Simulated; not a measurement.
## Quasiparticle gap of GeH6CBr3N (CH3NH3GeBr3)

Wanted: the gap of GeH6CBr3N (CH3NH3GeBr3) with a many-body correction, and the time that it takes.

Main program and level: unnamed code; HSE06, then G0W0 on it, plane waves, PAW.

The structure was built from a prototype and need not be the compound's stable phase.

## Step 1: The structure

The cell holds 12 atoms: 1 C, 1 N, 6 H, 1 Ge and 3 Br. Its edges and angles: a = 5.559 Å, b = 5.657 Å, c = 5.550 Å, α = 91.0°, β = 89.9°, γ = 82.4°. It derives from Br3C1Ge1H6N1.

As a file:

```cif
data_structure
_symmetry_space_group_name_H-M 'P1'
_symmetry_Int_Tables_number 1
_cell_length_a 5.5497
_cell_length_b 5.5591
_cell_length_c 5.6574
_cell_angle_alpha 97.571
_cell_angle_beta 90.953
_cell_angle_gamma 90.069
_cell_volume 172.99
loop_
_atom_site_label
_atom_site_type_symbol
_atom_site_symmetry_multiplicity
_atom_site_Wyckoff_symbol
_atom_site_fract_x
_atom_site_fract_y
_atom_site_fract_z
_atom_site_occupancy
C1 C 1 a 0.99770 0.92903 0.08842 1
N1 N 1 a 0.00215 0.08293 0.89487 1
H1 H 1 a 0.99928 0.04720 0.25987 1
H2 H 1 a 0.15608 0.19223 0.90741 1
H3 H 1 a 0.15741 0.81193 0.07607 1
H4 H 1 a 0.00146 0.97611 0.72985 1
H5 H 1 a 0.83322 0.81777 0.06946 1
H6 H 1 a 0.85183 0.19608 0.90071 1
Ge1 Ge 1 a 0.52035 0.51226 0.48900 1
Br1 Br 1 a 0.98114 0.51903 0.52542 1
Br2 Br 1 a 0.50347 0.43821 0.02893 1
Br3 Br 1 a 0.49623 0.96676 0.53082 1
```

The structure was relaxed with PBEsol-D3(BJ). The runs that relaxed it are not among those shown.

The logs state that the PAW files were generated under PBE.

## Step 2: HSE06 levels on the mesh and at listed points

HSE06 mixes in a quarter of exact exchange at short range.

This step: DFT, HSE06, plane waves, PAW; PAW set soft_1.

The input, input.yaml:

```yaml
crystal:
  lattice:
    - [5.5467969221, 0.3702694348, 0.0049253558]
    - [0.3702694348, 5.6450359083, -0.046829508]
    - [0.0049253558, -0.046829508, 5.5495500431]
  atoms:
    - { symbol: C, position: [0.9290273899, 0.9115766737, 1.002304231] }
    - { symbol: "N", position: [0.082932378, 0.1051282868, -0.0021496463] }
    - { symbol: H, position: [1.0472006063, 0.7401270702, 1.0007242073] }
    - { symbol: H, position: [0.192228908, 1.0925891574, 0.8439182886] }
    - { symbol: H, position: [0.81193204, -0.0760669468, 0.842588036] }
    - { symbol: H, position: [-0.0238869375, 0.2701527467, -0.0014611858] }
    - { symbol: H, position: [0.8177735738, -0.0694615116, 0.1667816348] }
    - { symbol: H, position: [0.1960831932, 1.0992905295, 0.1481715727] }
    - { symbol: Ge, position: [0.5122581063, 0.510998608, 0.479648026] }
    - { symbol: Br, position: [0.5190301639, 0.4745762345, 0.018859772] }
    - { symbol: Br, position: [0.4382141512, -0.0289307855, 0.4965308816] }
    - { symbol: Br, position: [-0.0332405306, 0.4691841807, 0.5037707734] }
kpoints:
  mp_grid: { grid: [4, 4, 4] }
  band_path:
    path: [[0.0, 0.0, 0.0], [0.5, 0.0, 0.0], [0.5, 0.5, 0.0], [0.5, 0.5, 0.5]]
    npoints: 1
hamiltonian:
  xc: hse06
  pseudopotentials: { kind: paw, paw: { folder: soft_1 } }
scf:
  occupations: { method: fixed }
  n_extra_bands: 8
output:
  eigenvalues: true
```

On the command line:

```bash
$ dft run input.yaml --threads 2 --pin off --max-ram 92160MiB --backend cuda --events-out ev --progress --plain --runs-dir out --devices 1 --max-vram 13GiB
```

Numbers of over 12 decimals in the logs are rounded to 6 here.

Output:

```text
scf.n_extra_bands = 8 over 25 filled bands (N_el = 50.0): the run solves 33 bands
GPUs: using 1 of 1 available (devices: 1).
Engine: dft, x86_64-unknown-linux-gnu
Pseudopotentials: kind: paw
Pseudopotential: C, paw, valence charge 4, recommended cutoff 420 eV (normal), soft_1/C.paw
Pseudopotential: N, paw, valence charge 5, recommended cutoff 420 eV (normal), soft_1/N.paw
Pseudopotential: H, paw, valence charge 1, recommended cutoff 420 eV (normal), soft_1/H.paw
Pseudopotential: Ge, paw, valence charge 14, recommended cutoff 420 eV (normal), soft_1/Ge.paw
Pseudopotential: Br, paw, valence charge 7, recommended cutoff 420 eV (normal), soft_1/Br.paw
Functional definition: HSE06
  parameter a = 0.25
  parameter omega = 0.11/bohr
  exchange = pbe_x - a*pbe_x_sr(omega) + a*exact_x_sr(omega)
  correlation = pbe_c
davidson cushion auto → on  (no smearing: the cushion is to keep the highest requested band from converging to the state above it; pin scf.eigensolver.cushion to override)
device memory: the entry about to start is reckoned to put 1.5 GiB on a device that reports 50.7 GiB free (of which the cap on the GPU budget leaves the run 13.0 GiB)
GPU FFT provider: cuFFT
GPU libraries: cuBLAS 13.8.2, cuFFT 12.4.0, cuSOLVER 12.3.4
Crystal: 12 atoms, lattice volume = 172.993 Å³
Basis set: ecut = 420 eV, 3385 PW (Γ)
Bands: 33, of which v1, the nominal top of the filled ones, is band 25 counted from 1 (24 counted from 0)
Symmetry: 1 space group operations
Space group: P1 (ITA 1), of the structure as read, at distance tolerance 5.6e-5 Å
k-points: 36 of 64 (time reversal used)
Non-local potential: C, projectors of the file, l = 0: 2, l = 1: 2, l = 2: 1
Non-local potential: N, projectors of the file, l = 0: 2, l = 1: 2, l = 2: 1
Non-local potential: H, projectors of the file, l = 0: 2, l = 1: 1
Non-local potential: Ge, projectors of the file, l = 0: 2, l = 1: 2, l = 2: 3, l = 3: 1
Non-local potential: Br, projectors of the file, l = 0: 2, l = 1: 2, l = 2: 2
PAW form: soft (Blöchl's): semilocal exchange-correlation on the pseudo side does not see the compensation charge
PAW frozen core: C, regenerated for the run's functional, and the local potential with it (the file was generated under x = pbe(κ = 0.804, μ = 0.219515), c = pbe(β = 0.066725))
PAW frozen core: N, regenerated for the run's functional, and the local potential with it (the file was generated under x = pbe(κ = 0.804, μ = 0.219515), c = pbe(β = 0.066725))
PAW frozen core: Ge, regenerated for the run's functional, and the local potential with it (the file was generated under x = pbe(κ = 0.804, μ = 0.219515), c = pbe(β = 0.066725))
PAW frozen core: Br, regenerated for the run's functional, and the local potential with it (the file was generated under x = pbe(κ = 0.804, μ = 0.219515), c = pbe(β = 0.066725))
PAW one-centre angular grid: C, 110 points (default); XC on 64 Gauss nodes
PAW one-centre angular grid: N, 110 points (default); XC on 64 Gauss nodes
PAW one-centre angular grid: H, 110 points (default); XC on 64 Gauss nodes
PAW one-centre angular grid: Ge, 590 points (default); XC on 64 Gauss nodes
PAW one-centre angular grid: Br, 110 points (default); XC on 64 Gauss nodes
Initial density: superposition of atomic densities (chi_scale 0.1, normalization cell), built separately for each of the 2 bonded fragments (scf.initial_density.interfragment_charge_transfer: auto; true builds it for the cell as a whole; a typed value also counts as a typed key of the start: scf.initial_density.chi_scale says what that changes, if anything)
Initial wavefunctions: pseudopotential atomic-orbital guess
GPU buffer pool allocated for 64000 grid points (all kernels)
GPU transforms: local potential and band sums: pruned to the plane-wave sphere, on 40×40×40
Functional: x = pbe(κ = 0.804, μ = 0.219515), c = pbe(β = 0.066725), warm-up for x = pbe(κ = 0.804, μ = 0.219515) + 0.25 (exact − pbe) at short range (hse, ω = 0.207870 Å⁻¹), c = pbe(β = 0.066725); HSE06 as pw.x's `hse` composes it (authors' and Libxc's form: `xc: wpbeh`)
SCF iter   1: F=—  HF=-13382.802240 eV  |F-HF|=—  |Δ(HF+E_count)|=         —  Δρ=7.35e-2  dr2=9.45e0  ethr=1.00e-1  ⟨swp⟩=5.8  Hψ=3900  notcnv=0
preconditioner: auto → none  [insulator: Δε(μ)=0.953 eV  Ē_g=11.820 eV  n_scr=26 (ndim 8)  ℏωp=17.4 eV  f_vac=0.008]
SCF iter   2: F=—  HF=-13380.046424 eV  |F-HF|=—  |Δ(HF+E_count)|=    2.76e0  Δρ=3.21e-2  dr2=1.09e0  ethr=1.89e-2  ⟨swp⟩=4.9  Hψ=3255  notcnv=0  defer=15
SCF iter   3: F=—  HF=-13379.827972 eV  |F-HF|=—  |Δ(HF+E_count)|=   2.18e-1  Δρ=1.32e-2  dr2=1.64e-1  ethr=2.18e-3  ⟨swp⟩=3.4  Hψ=3237  notcnv=0  defer=1
iter 4 solved again at ethr=9.41e-6 eV; its pass at ethr=3.28e-4 eV (dr2=4.71e-3 eV) is discarded
SCF iter   4: F=—  HF=-13379.812898 eV  |F-HF|=—  |Δ(HF+E_count)|=   1.51e-2  Δρ=2.38e-3  dr2=4.91e-3  ethr=9.41e-6  ⟨swp⟩=3.9  Hψ=6055  notcnv=0  defer=2
SCF iter   5: F=—  HF=-13379.813855 eV  |F-HF|=—  |Δ(HF+E_count)|=   9.56e-4  Δρ=8.16e-4  dr2=1.09e-3  ethr=9.41e-6  ⟨swp⟩=3.2  Hψ=3214  notcnv=0
SCF iter   6: F=-13379.813678 eV  HF=-13379.813699 eV  |F-HF|=2.12e-5  |Δ(HF+E_count)|=   1.56e-4  Δρ=2.60e-4  dr2=7.33e-5  ethr=2.18e-6  ⟨swp⟩=3.5  Hψ=3139  notcnv=0
SCF 1 stopped early in 6 iterations: F = -13379.813678 eV  dr2 = 7.33e-5
  greatest PAW one-centre occupation: 0.998 electrons in one spin orbital (limit 2), on the Ge atom at site 8 (counted from 0), in its partial waves of l = 2
device memory: the entry about to start is reckoned to put 2.1 GiB (of the 2.2 GiB reckoned in all, the device holds 0.1 GiB already) on a device that reports 48.4 GiB free (of which the cap on the GPU budget leaves the run 12.9 GiB)
GPU FFT provider: cuFFT
GPU libraries: cuBLAS 13.8.2, cuFFT 12.4.0, cuSOLVER 12.3.4
Initial density: handed on by an earlier stage of this run
Initial wavefunctions: those handed on with the density
GPU buffer pool allocated for 64000 grid points (all kernels)
GPU transforms: local potential and band sums: pruned to the plane-wave sphere, on 40×40×40
Functional: x = pbe(κ = 0.804, μ = 0.219515) + 0.25 (exact − pbe) at short range (hse, ω = 0.207870 Å⁻¹), c = pbe(β = 0.066725); HSE06 as pw.x's `hse` composes it (authors' and Libxc's form: `xc: wpbeh`)
Exchange kernel: α = 0.2500, screened, ω = 0.2079 Å⁻¹, Wigner–Seitz truncation, v(0) = 1046.5079 eV·Å³, q-mesh 4×4×4, nearest image of the exchange supercell L = 22.20 Å, pair-density grid 27×27×27, without the augmentation charges, whose exchange is taken in its separable form by FFT convolution over the k-point mesh (sized by the pseudopotential files, 40×40×40 at the most), smooth part of the exact exchange by density-matrix convolution in up to 8.73 GiB of GPU memory as planned if the GPU has room (build and FFT work areas not counted)
Frozen-core exchange: fock
SCF iter   1: F=—  HF=-13386.442856 eV  |F-HF|=—  |Δ(HF+E_count)|=         —  Δρ=5.09e-3  dr2=3.60e-2  ethr=1.47e-6  ⟨swp⟩=9.1  Hψ=6743  notcnv=0
preconditioner: auto → none  [insulator: Δε(μ)=1.665 eV  Ē_g=13.366 eV  n_scr=26 (ndim 8)  ℏωp=17.4 eV  f_vac=0.034]
SCF iter   2: F=—  HF=-13386.422681 eV  |F-HF|=—  |Δ(HF+E_count)|=   2.02e-2  Δρ=1.62e-3  dr2=3.69e-3  ethr=1.47e-6  ⟨swp⟩=4.5  Hψ=4599  notcnv=0
SCF iter   3: F=—  HF=-13386.434789 eV  |F-HF|=—  |Δ(HF+E_count)|=   1.21e-2  Δρ=9.66e-4  dr2=1.07e-3  ethr=1.47e-6  ⟨swp⟩=4.9  Hψ=4321  notcnv=0
SCF iter   4: F=—  HF=-13386.434390 eV  |F-HF|=—  |Δ(HF+E_count)|=   3.99e-4  Δρ=2.55e-4  dr2=6.50e-5  ethr=1.47e-6  ⟨swp⟩=3.0  Hψ=3049  notcnv=0
SCF iter   5: F=—  HF=-13386.434522 eV  |F-HF|=—  |Δ(HF+E_count)|=   1.32e-4  Δρ=9.86e-5  dr2=1.70e-5  ethr=9.91e-8  ⟨swp⟩=5.2  Hψ=3898  notcnv=0  defer=4
SCF iter   6: F=-13386.434518 eV  HF=-13386.434519 eV  |F-HF|=1.06e-6  |Δ(HF+E_count)|=   3.59e-6  Δρ=2.40e-5  dr2=2.65e-6  ethr=3.14e-8  ⟨swp⟩=3.2  Hψ=3443  notcnv=0
SCF 2 stopped early in 6 iterations: F = -13386.434518 eV  dr2 = 2.65e-6
hybrid outer 1: dexx = +1.427e-2 eV, tail = 6.76e-5 eV
GPU FFT provider: cuFFT
GPU libraries: cuBLAS 13.8.2, cuFFT 12.4.0, cuSOLVER 12.3.4
GPU buffer pool allocated for 64000 grid points (all kernels)
GPU transforms: local potential and band sums: pruned to the plane-wave sphere, on 40×40×40
Exchange kernel: α = 0.2500, screened, ω = 0.2079 Å⁻¹, Wigner–Seitz truncation, v(0) = 1046.5079 eV·Å³, q-mesh 4×4×4, nearest image of the exchange supercell L = 22.20 Å, pair-density grid 27×27×27, without the augmentation charges, whose exchange is taken in its separable form by FFT convolution over the k-point mesh (sized by the pseudopotential files, 40×40×40 at the most), smooth part of the exact exchange by density-matrix convolution in up to 8.73 GiB of GPU memory as planned if the GPU has room (build and FFT work areas not counted)
Frozen-core exchange: fock
SCF iter   1: F=—  HF=-13386.434744 eV  |F-HF|=—  |Δ(HF+E_count)|=         —  Δρ=3.23e-5  dr2=1.45e-6  ethr=6.76e-7  ⟨swp⟩=4.4  Hψ=2870  notcnv=0
preconditioner: auto → none  [insulator: Δε(μ)=1.661 eV  Ē_g=13.360 eV  n_scr=26 (ndim 8)  ℏωp=17.4 eV  f_vac=0.037]
SCF iter   2: F=—  HF=-13386.434745 eV  |F-HF|=—  |Δ(HF+E_count)|=   1.01e-6  Δρ=1.77e-5  dr2=3.37e-7  ethr=2.60e-9  ⟨swp⟩=5.9  Hψ=4532  notcnv=0  defer=11
SCF iter   3: F=-13386.434745 eV  HF=-13386.434745 eV  |F-HF|=5.32e-9  |Δ(HF+E_count)|=   5.06e-8  Δρ=6.95e-6  dr2=3.38e-8  ethr=5.45e-10  ⟨swp⟩=3.0  Hψ=3081  notcnv=0
SCF 3 converged in 3 iterations: F = -13386.434745 eV  dr2 = 3.38e-8
hybrid outer 2: dexx = +9.608e-7 eV, tail = 1.05e-7 eV, Δε = 1.49e-3 eV (about 7.46e-5 eV left of the loop's levels)
device memory: the entry about to start is reckoned to put 0.8 GiB on a device that reports 52.0 GiB free (of which the cap on the GPU budget leaves the run 13.0 GiB)
NSCF: frozen V_eff on 4 k-points
hybrid SCF converged: 2 outer / 9 inner (+6 warm-up), last move |dexx| = 9.61e-7 eV, tail = 1.05e-7 eV
Stability not checked: this state was not tested for a lower state beside it, because the functional holds exact exchange (a hybrid, or Hartree-Fock), whose exchange loop this test does not read (fock_operator; see scf.lower_state_search)
Free energy (F): -13386.434745 eV
Frozen-core exchange: fock
Harris-Foulkes:  -13386.434745 eV  (|F-HF|=5.32e-9)
Internal energy: -13386.434745 eV  (E = F + TS)
E sigma→0 (E₀):  -13386.434745 eV
Fermi energy:    3.384838 eV
--- Per-component energies (eV) ---
  E_band       = -455.004364
  E_kinetic    = 786.079035
  E_local      = -3981.424616  (includes V_loc(G=0)·N_el)
  E_nonlocal   = 424.459025
  E_hartree    = 1660.728423
  E_xc         = -656.048570
  E_vxc        = -476.159240  (∫ρ·V_xc dr)
  E_exx        = -127.747359  (= α·E_x^exact, valence–valence)
  E_paw        = -9221.837555  (= ΣΔE_a)
  E_vpaw       = -273.915180  (= ΣTr[D̂ρ^β])
  E_aug_tail   = -0.005232  (compensation charges beyond the density's cutoff)
  E_ewald      = -2269.143500
  E_core_change = -1.494396  (= ΣΔE_core)
  E_smearing   = -0.000000  (= −TS)
  E_closure    = 0.000000  (closes the sum)
  Σ components = -13386.434745   (vs F -13386.434745, Δ=3.64e-12)
--- Band table (eV; the first three rows and the last of 36) ---
  k-point 0: bands = [... 21 lower, 0.4478, 0.5105, 0.6117, 0.8658, 7.5423, 8.1911, 8.6833, 8.9219, ... 4 higher]
  k-point 1: bands = [... 21 lower, 0.2801, 0.3877, 0.8180, 0.8953, 7.7211, 8.0501, 8.2063, 9.0147, ... 4 higher]
  k-point 2: bands = [... 21 lower, 0.2592, 0.5913, 0.7762, 1.5713, 5.9909, 8.0148, 9.1289, 9.2322, ... 4 higher]
  k-point 35: bands = [... 21 lower, 0.7585, 1.0254, 1.0540, 3.3848, 5.0462, 5.1919, 5.4710, 8.7936, ... 4 higher]
```

Wall time 50 s (1 × NVIDIA H100 80GB HBM3 (shared by 6 runs) with 2 threads of AMD EPYC 7R13 (Zen 3), shared host); peak memory 1.7 GiB.

This step gave:

| Property | Result |
| --- | --- |
| gap | 1.661 eV |
| valence top at | R |
| conduction bottom at | R |
| least direct gap | 1.661 eV |
| exact-exchange fraction | 0.25 |

Over mesh and listed points the gap is 1.661 eV, direct, at k = (0.500, 0.500, 0.500).

(Continued in part 2 of 3.)

[Paths, hosts, dates, memory and timing lines, banners, echoed tables and standing remarks are left out of the program output.]

[Logs are printed without paths, hosts, clocks, repeated set-up lines and the standing remarks that a program may print on its own settings, such as how far it seeks lower states.]

[Runs of the session that timed out or met a known fault of the program may be left out.]

[Cells called generated may have been cut or substituted from an entry of the Crystallography Open Database or the Materials Project.]

[Hosts, paths, dates, database ids (printed as entryN), source tags and the programs' standing remarks are cut or masked in the printed files.]

[Where an RPA ε∞ is given, it is that of the G0W0 mesh and is not shown converged in it. Names of k-points follow the symmetry that the program found, which can be lower than the space group named. Band edges on a path are those of the sampled points; other points can move an edge, and change direct to indirect where valleys lie close.]

[Hybrid gaps are those of their k-mesh and are not shown converged in it.]
